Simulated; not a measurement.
## (KCl)2(SnTe)1 [001] superlattice, started as rocksalt type: phonon inputs changed

Which inputs matter for the phonons of (KCl)2(SnTe)1 [001] superlattice, started as rocksalt type, and which break the run?

Calculated with an electronic-structure code; DFT PBEsol, scalar-relativistic, plane waves, PAW.

The structure was built from a prototype and need not be the compound's stable phase.

### 1. Starting point

It takes space group I4/mmm (No. 139, tetragonal). Conventional cell: a = 4.419 Å, b = 4.419 Å, c = 19.176 Å, α = 90.00°, β = 90.00°, γ = 90.00°. Nearest to Cl lie 1 Sn at 3.11 Å and 5 K at 3.13 to 3.15 Å. K has 5 Cl at 3.13 to 3.15 Å and 1 Te at 3.32 Å nearest. Sn has 2 Cl at 3.11 Å and 4 Te at 3.12 Å nearest. Nearest to Te lie 4 Sn at 3.12 Å and 2 K at 3.32 Å. Farther neighbours and most contacts between anions are not listed.

### 2. Linear response at the zone centre

The cell comes from relaxations at this level that are not shown. The zone centre is the only wavevector solved here; it holds the modes that light can see, as far as symmetry allows. No field response is asked.

Input file input.yaml:

```yaml
crystal:
  lattice:
    - [3.1247977111, 3.1247977111, 0.0]
    - [-3.1247977111, 3.1247977111, 0.0]
    - [3.1247977111, 0.0, 9.5877745561]
  atoms:
    - { symbol: Cl, position: [0.5043161203, 0.4956838797, -0.0086322405] }
    - { symbol: Cl, position: [0.8290172131, 0.1709827869, 0.3419655739] }
    - { symbol: K, position: [-0.0064938357, 0.0064938357, 0.0129876715] }
    - { symbol: K, position: [0.3398271691, 0.6601728309, 0.3203456619] }
    - { symbol: Sn, position: [0.6666666667, 0.3333333333, 0.6666666667] }
    - { symbol: Te, position: [0.1666666667, 0.8333333333, 0.6666666667] }
kpoints:
  mp_grid: { grid: [8, 8, 8] }
hamiltonian:
  xc: pbesol
scf:
  occupations: { method: fixed }
output:
  eigenvalues: true
phonons:
  method: dfpt
```

The run is started by

```sh
> dft run input.yaml --threads 8 --pin off --max-ram 14336MiB --backend cpu --events-out ev --progress --plain --runs-dir out
```

Numbers of over 12 decimals in the logs are rounded to 6 here.

Output:

```text
Warning: crystal.symmetry: narrowed to the stabiliser of the run's FFT grids — unitary ops 16 → 4. A phonons.method: dfpt run fills in the rows of the dynamical matrix that it does not solve by its symmetry operations, which is exact only for operations that map its FFT grids onto themselves: filled in by any other, the frequencies could depend on the order in which like atoms are typed, or, by more than the grids' own error, on where the crystal sits among the grids' points. Excluded: 12 operations. The run can therefore solve more perturbations, solve them on more k-points, or both, and cost more. [rest of the remark cut]
Engine: dft, x86_64-unknown-linux-gnu
Pseudopotentials: kind: paw
Pseudopotential: Cl, paw, valence charge 7, recommended cutoff 420 eV (normal), Cl.paw
Pseudopotential: K, paw, valence charge 9, recommended cutoff 420 eV (normal), K.paw
Pseudopotential: Sn, paw, valence charge 14, recommended cutoff 420 eV (normal), Sn.paw
Pseudopotential: Te, paw, valence charge 16, recommended cutoff 420 eV (normal), Te.paw
Functional definition: PBEsol
  exchange = pbesol_x
  correlation = pbesol_c
Crystal: 6 atoms, lattice volume = 187.237 Å³
Basis set: ecut = 420 eV, 3697 PW (Γ), exchange–correlation on 60×60×144 points (8 copies of the dense FFT grid, shifted against one another)
Bands: 38, of which v1, the nominal top of the filled ones, is band 31 counted from 1 (30 counted from 0)
Symmetry: 16 space group operations
k-points: 150 of 512 (irreducible under 2 space group operations, time reversal used)
Non-local potential: Cl, projectors of the file, l = 0: 2, l = 1: 2, l = 2: 2
Non-local potential: K, projectors of the file, l = 0: 3, l = 1: 2, l = 2: 2
Non-local potential: Sn, projectors of the file, l = 0: 2, l = 1: 2, l = 2: 2, l = 3: 2
Non-local potential: Te, projectors of the file, l = 0: 2, l = 1: 2, l = 2: 2, l = 3: 2
PAW form: soft (Blöchl's): semilocal exchange-correlation on the pseudo side does not see the compensation charge
PAW frozen core: Cl, regenerated for the run's functional, and the local potential with it (the file was generated under x = pbe(κ = 0.804, μ = 0.219515), c = pbe(β = 0.066725))
PAW frozen core: K, regenerated for the run's functional, and the local potential with it (the file was generated under x = pbe(κ = 0.804, μ = 0.219515), c = pbe(β = 0.066725))
PAW frozen core: Sn, regenerated for the run's functional, and the local potential with it (the file was generated under x = pbe(κ = 0.804, μ = 0.219515), c = pbe(β = 0.066725))
PAW frozen core: Te, regenerated for the run's functional, and the local potential with it (the file was generated under x = pbe(κ = 0.804, μ = 0.219515), c = pbe(β = 0.066725))
PAW one-centre angular grid: Cl, 110 points (default); XC on 64 Gauss nodes
PAW one-centre angular grid: K, 110 points (default); XC on 64 Gauss nodes
PAW one-centre angular grid: Sn, 590 points (default); XC on 64 Gauss nodes
PAW one-centre angular grid: Te, 590 points (default); XC on 64 Gauss nodes
Initial density: superposition of atomic densities (neutral atoms: chi_scale 0, normalization atom), corrected by the library's trained network
Initial wavefunctions: pseudopotential atomic-orbital guess
Functional: x = pbesol(κ = 0.804, μ = 0.123457), c = pbesol(β = 0.046)
SCF iter   1: F=—  HF=-18012.698797 eV  |F-HF|=—  |Δ(HF+E_count)|=         —  Δρ=4.20e-3  dr2=9.03e-2  ethr=1.77e-3  ⟨swp⟩=5.1  Hψ=21689  notcnv=0  defer=673
preconditioner: auto → Resta (q_TF=auto, 2.269 Å⁻¹)  ε∞=2.9  [insulator: Δε(μ)=0.463 eV  Ē_g=11.990 eV  n_scr=42 (ndim 8)  ℏωp=16.7 eV  f_vac=0.078  ε∞_Penn≈2.9]
SCF iter   2: F=—  HF=-18012.672932 eV  |F-HF|=—  |Δ(HF+E_count)|=   2.59e-2  Δρ=1.50e-3  dr2=1.15e-2  ethr=1.46e-4  ⟨swp⟩=2.6  Hψ=8301  notcnv=0  defer=749
SCF iter   3: F=—  HF=-18012.669354 eV  |F-HF|=—  |Δ(HF+E_count)|=   3.58e-3  Δρ=4.83e-4  dr2=1.07e-3  ethr=1.85e-5  ⟨swp⟩=3.7  Hψ=8014  notcnv=0  defer=749
SCF iter   4: F=—  HF=-18012.669133 eV  |F-HF|=—  |Δ(HF+E_count)|=   2.21e-4  Δρ=1.35e-4  dr2=4.84e-5  ethr=1.72e-6  ⟨swp⟩=2.3  Hψ=7372  notcnv=0  defer=749
SCF iter   5: F=—  HF=-18012.669144 eV  |F-HF|=—  |Δ(HF+E_count)|=   1.09e-5  Δρ=4.57e-5  dr2=4.71e-6  ethr=7.81e-8  ⟨swp⟩=2.0  Hψ=10018  notcnv=0  defer=723
SCF iter   6: F=—  HF=-18012.669146 eV  |F-HF|=—  |Δ(HF+E_count)|=   2.00e-6  Δρ=8.98e-6  dr2=2.48e-7  ethr=7.60e-9  ⟨swp⟩=2.5  Hψ=9837  notcnv=0  defer=546
SCF iter   7: F=—  HF=-18012.669146 eV  |F-HF|=—  |Δ(HF+E_count)|=   2.67e-7  Δρ=2.70e-6  dr2=1.59e-8  ethr=3.99e-10  ⟨swp⟩=2.0  Hψ=7053  notcnv=0  defer=552
SCF iter   8: F=—  HF=-18012.669146 eV  |F-HF|=—  |Δ(HF+E_count)|=   1.70e-8  Δρ=7.72e-7  dr2=1.66e-9  ethr=2.57e-11  ⟨swp⟩=2.0  Hψ=8968  notcnv=0  defer=551
SCF iter   9: F=—  HF=-18012.669146 eV  |F-HF|=—  |Δ(HF+E_count)|=  4.80e-10  Δρ=2.28e-7  dr2=1.26e-10  ethr=2.68e-12  ⟨swp⟩=2.0  Hψ=10018  notcnv=0  defer=551
SCF iter  10: F=-18012.669146 eV  HF=-18012.669146 eV  |F-HF|=1.82e-11  |Δ(HF+E_count)|=  1.56e-10  Δρ=6.84e-8  dr2=1.06e-11  ethr=1.00e-12  ⟨swp⟩=17.0  Hψ=41493  notcnv=0
SCF 1 converged in 10 iterations: F = -18012.669146 eV  dr2 = 1.06e-11
  greatest PAW one-centre occupation: 0.998 electrons in one spin orbital (limit 2), on the Te atom at site 5 (counted from 0), in its partial waves of l = 2
DFPT response loops at Γ: preconditioner auto → Resta (q_TF=auto, 2.269 Å⁻¹)  ε∞=11.3 (no band partly filled); β = 1.00, the filter's whole step (`scf.mixing.beta` (0.50) is not read by the response loops at its default; to damp them type it under 1.00, their step now; it binds the ground state too); Broyden in place of MSR1
SCF converged after 10 iterations
Free energy (F): -18012.669146 eV
Harris-Foulkes:  -18012.669146 eV  (|F-HF|=1.82e-11)
Internal energy: -18012.669146 eV  (E = F + TS)
E sigma→0 (E₀):  -18012.669146 eV
Fermi energy:    6.106042 eV
--- Per-component energies (eV) ---
  E_band       = -665.086945
  E_kinetic    = 1196.730214
  E_local      = -4698.542289  (includes V_loc(G=0)·N_el)
  E_nonlocal   = -253.904344
  E_hartree    = 2322.825641
  E_xc         = -983.206509
  E_vxc        = -772.915290  (∫ρ·V_xc dr)
  E_paw        = -11453.181815  (= ΣΔE_a)
  E_vpaw       = -782.106526  (= ΣTr[D̂ρ^β])
  E_aug_tail   = -0.000001  (compensation charges beyond the density's cutoff)
  E_ewald      = -4144.422332
  E_core_change = 1.032289  (= ΣΔE_core)
  E_smearing   = -0.000000  (= −TS)
  E_closure    = -0.000000  (closes the sum)
  Σ components = -18012.669146   (vs F -18012.669146, Δ=0.00e0)
--- Band table (eV; the first three rows and the last of 150) ---
  k-point 0: bands = [... 27 lower, 2.2695, 3.4108, 3.4108, 3.7970, 8.0016, 8.3237, 8.9974, 9.0528, ... 3 higher]
  k-point 1: bands = [... 27 lower, 2.2915, 3.4084, 3.4084, 3.7505, 7.9647, 8.4449, 8.8771, 9.2113, ... 3 higher]
  k-point 2: bands = [... 27 lower, 2.3559, 3.4027, 3.4027, 3.6294, 7.9484, 8.6815, 8.7728, 9.4284, ... 3 higher]
  k-point 149: bands = [... 27 lower, 2.0491, 2.1851, 2.3448, 4.3172, 7.5854, 8.6320, 9.4355, 9.4783, ... 3 higher]
--- Phonons (Γ-DFPT): 12 representative perturbations + reference, on 150 of 512 k-points (Σ response iterations 39) ---
  ASR residual: 5.182e-5 → 0.000e0 eV/Å²; symmetrization residual: 2.059e-5 eV/Å²
  The last average, over the group as it would stand without the narrowing to the FFT grids, took up to 7.455e-6 eV/Å² of the zone centre's force constants
  ASR residual per site (eV/Å²): 4.25e-5 4.25e-5 3.79e-5 3.79e-5 5.18e-5 3.09e-5
  Γ frequencies (cm⁻¹): -56.22 -56.22 0.00 0.00 0.00 38.45 39.68 39.68 50.23 50.23 80.63 127.29 137.85 137.85 139.35 139.35 143.19 146.53
  non-analytic LO–TO correction: not included (Born effective charges unavailable; polar crystals: no LO–TO splitting at Γ)
```

It took 98 s on 8 threads of AMD EPYC 9R14 (Zen 4), shared host; peak memory 3.7 GiB; 11 min of CPU time.

This step gave:

| Quantity | Value |
| --- | --- |
| gap on the k-mesh | 0.4720 eV |
| volume per atom | 31.21 Å³ |
| sum-rule residual before enforcement | 5.18e-5 eV/Å² |
| point group | 4/mmm |
| highest optical mode at the zone centre (no LO-TO term) | 146.5 cm⁻¹ |
| lowest optical zone-centre mode | -56.22 cm⁻¹ |

Without the LO-TO term. Patterns of degenerate modes are one choice out of their space. Modes at Γ, with each element's share of the kinetic energy (negative means imaginary):

| mode | frequency (cm⁻¹) | symmetry | Cl % | K % | Sn % | Te % |
| --- | --- | --- | --- | --- | --- | --- |
| 1 | -56.2 | Eu | 1 | 1 | 42 | 56 |
| 2 | -56.2 | Eu | 1 | 1 | 42 | 56 |
| 3 | 0.0 | acoustic | 18 | 20 | 30 | 32 |
| 4 | 0.0 | acoustic | 18 | 20 | 30 | 32 |
| 5 | 0.0 | acoustic | 18 | 20 | 30 | 32 |
| 6 | 38.5 | A2u | 50 | 2 | 48 | 0 |
| 7 | 39.7 | Eu | 23 | 38 | 27 | 11 |
| 8 | 39.7 | Eu | 23 | 38 | 27 | 11 |
| 9 | 50.2 | Eg | 44 | 56 | 0 | 0 |
| 10 | 50.2 | Eg | 44 | 56 | 0 | 0 |
| 11 | 80.6 | A2u | 27 | 2 | 21 | 51 |
| 12 | 127.3 | A1g | 76 | 24 | 0 | 0 |
| 13 | 137.8 | Eu | 58 | 41 | 0 | 0 |
| 14 | 137.8 | Eu | 58 | 41 | 0 | 0 |
| 15 | 139.3 | Eg | 56 | 44 | 0 | 0 |
| 16 | 139.3 | Eg | 56 | 44 | 0 | 0 |
| 17 | 143.2 | A2u | 6 | 76 | 1 | 17 |
| 18 | 146.5 | A1g | 24 | 76 | 0 | 0 |

Displacements in mode 1 (-56.2 cm⁻¹), the largest set to 1:
```
Cl1 -0.15  0.00  0.00
Cl2 -0.15  0.00  0.00
K3  -0.13  0.00  0.00
K4  -0.13  0.00  0.00
Sn5 -0.90  0.00  0.00
Te6  1.00  0.00  0.00
```

Displacements in mode 9 (50.2 cm⁻¹), the largest set to 1:
```
Cl1 -0.92 -0.09  0.00
Cl2  0.92  0.09  0.00
K3  -1.00 -0.10  0.00
K4   1.00  0.10  0.00
Sn5  0.00  0.00  0.00
Te6  0.00  0.00  0.00
```

Before it was imposed, the acoustic sum rule was missed by 5.2e-5 eV/Å². Small misses are needed for a sound result but don't prove that mesh and cutoff are converged. The lowest optical mode is imaginary, 56.2i cm⁻¹, so the energy falls along it.

### 3. Test: a typed displacement of 0.03 Å

The change under test: a typed displacement of 0.03 Å. A short step drowns in force noise and a long one picks up anharmonic terms. Against the base run the input also has finite displacements, to which this key belongs, in place of linear response, in the unit cell.

input.yaml, as its differences from that of step 2:

```diff
@@ -21,2 +21,4 @@
 phonons:
-  method: dfpt
+  method: fd
+  supercell: [1, 1, 1]
+  amplitude: 0.03
```

Output:

```text
[... 9 set-up lines as in the run before ...]
Crystal: 6 atoms, lattice volume = 187.237 Å³
Basis set: ecut = 420 eV, 3697 PW (Γ), exchange–correlation on 60×60×144 points (8 copies of the dense FFT grid, shifted against one another)
Bands: 38, of which v1, the nominal top of the filled ones, is band 31 counted from 1 (30 counted from 0)
[... 1 set-up line as in the run before ...]
k-points: 59 of 512
[... 16 set-up lines as in the run before ...]
SCF iter   1: F=—  HF=-18012.698695 eV  |F-HF|=—  |Δ(HF+E_count)|=         —  Δρ=4.20e-3  dr2=9.02e-2  ethr=1.77e-3  ⟨swp⟩=5.2  Hψ=8566  notcnv=0  defer=262
preconditioner: auto → Resta (q_TF=auto, 2.269 Å⁻¹)  ε∞=2.9  [insulator: Δε(μ)=0.463 eV  Ē_g=11.990 eV  n_scr=42 (ndim 8)  ℏωp=16.7 eV  f_vac=0.078  ε∞_Penn≈2.9]
SCF iter   2: F=—  HF=-18012.672940 eV  |F-HF|=—  |Δ(HF+E_count)|=   2.58e-2  Δρ=1.49e-3  dr2=1.15e-2  ethr=1.45e-4  ⟨swp⟩=2.5  Hψ=3268  notcnv=0  defer=294
SCF iter   3: F=—  HF=-18012.669358 eV  |F-HF|=—  |Δ(HF+E_count)|=   3.58e-3  Δρ=4.83e-4  dr2=1.07e-3  ethr=1.85e-5  ⟨swp⟩=3.6  Hψ=3125  notcnv=0  defer=294
SCF iter   4: F=—  HF=-18012.669137 eV  |F-HF|=—  |Δ(HF+E_count)|=   2.21e-4  Δρ=1.34e-4  dr2=4.80e-5  ethr=1.72e-6  ⟨swp⟩=2.4  Hψ=2903  notcnv=0  defer=294
SCF iter   5: F=—  HF=-18012.669145 eV  |F-HF|=—  |Δ(HF+E_count)|=   8.86e-6  Δρ=4.49e-5  dr2=4.65e-6  ethr=7.75e-8  ⟨swp⟩=2.0  Hψ=3939  notcnv=0  defer=282
SCF iter   6: F=—  HF=-18012.669146 eV  |F-HF|=—  |Δ(HF+E_count)|=   6.86e-7  Δρ=9.21e-6  dr2=2.64e-7  ethr=7.51e-9  ⟨swp⟩=2.0  Hψ=4061  notcnv=0  defer=215
SCF iter   7: F=—  HF=-18012.669146 eV  |F-HF|=—  |Δ(HF+E_count)|=   2.71e-7  Δρ=2.83e-6  dr2=1.76e-8  ethr=4.26e-10  ⟨swp⟩=2.0  Hψ=2799  notcnv=0  defer=216
SCF iter   8: F=—  HF=-18012.669146 eV  |F-HF|=—  |Δ(HF+E_count)|=   1.84e-8  Δρ=8.67e-7  dr2=1.91e-9  ethr=2.84e-11  ⟨swp⟩=2.0  Hψ=3526  notcnv=0  defer=216
SCF iter   9: F=-18012.669146 eV  HF=-18012.669146 eV  |F-HF|=1.60e-10  |Δ(HF+E_count)|=  4.26e-10  Δρ=2.31e-7  dr2=1.30e-10  ethr=1.61e-12  ⟨swp⟩=14.8  Hψ=13939  notcnv=0
SCF 1 converged in 9 iterations: F = -18012.669146 eV  dr2 = 1.30e-10
[...]
Symmetry: 2 space group operations
k-points: 150 of 512 (time reversal used)
[...]
eigensolver tolerance schedule calibrated: the retry pair's looser diagonalisation under-reported the residual by θ = 0.41 (0.11/decade); ethr = c·dr2/N_el runs at the constant in force after the calibration composes with the one it found (an armed cap, an earlier calibration), c = 7.9e-2
[...]
SCF 2 converged in 8 iterations: F = -18012.668892 eV  dr2 = 2.97e-11
[...]
SCF 3 converged in 8 iterations: F = -18012.669109 eV  dr2 = 4.17e-11
[...]
SCF 4 converged in 8 iterations: F = -18012.668553 eV  dr2 = 2.00e-11
Symmetry: 8 space group operations
k-points: 59 of 512 (time reversal used)
[...]
SCF 5 converged in 8 iterations: F = -18012.667975 eV  dr2 = 5.72e-11
[...]
SCF 6 converged in 6 iterations: F = -18012.667984 eV  dr2 = 3.34e-11
[...]
```

The job ended after 31 s (8 threads; peak memory 1.3 GiB).

The run was cut off at the time limit after its SCF cycle had converged; no result of it is taken.

The program's message: “Warning: RAYON”

### 4. What came out

```json
{"highest optical mode at the zone centre (no LO-TO term), base": "147 cm⁻¹", "lowest optical zone-centre mode, base": "-56.2 cm⁻¹"}
```

What this shows: With a typed displacement of 0.03 Å the run was stopped at its time limit after 31 s, which says nothing on the setting. The base run itself has imaginary modes: it ran to its end, but the structure is not a minimum. Spin-orbit coupling is left out, which can matter for the heavy elements here. The starting cell was built on a prototype and not taken from a measurement, so the phase need not exist. These are harmonic frequencies at zero temperature: anharmonic shifts, linewidths and thermal expansion are left out.

[Logs are printed without paths, hosts, clocks, repeated set-up lines and the standing remarks that a program may print on its own settings, such as how far it seeks lower states.]

[Hosts, paths, dates, database ids (printed as entryN), source tags and the programs' standing remarks are cut or masked in the printed files.]
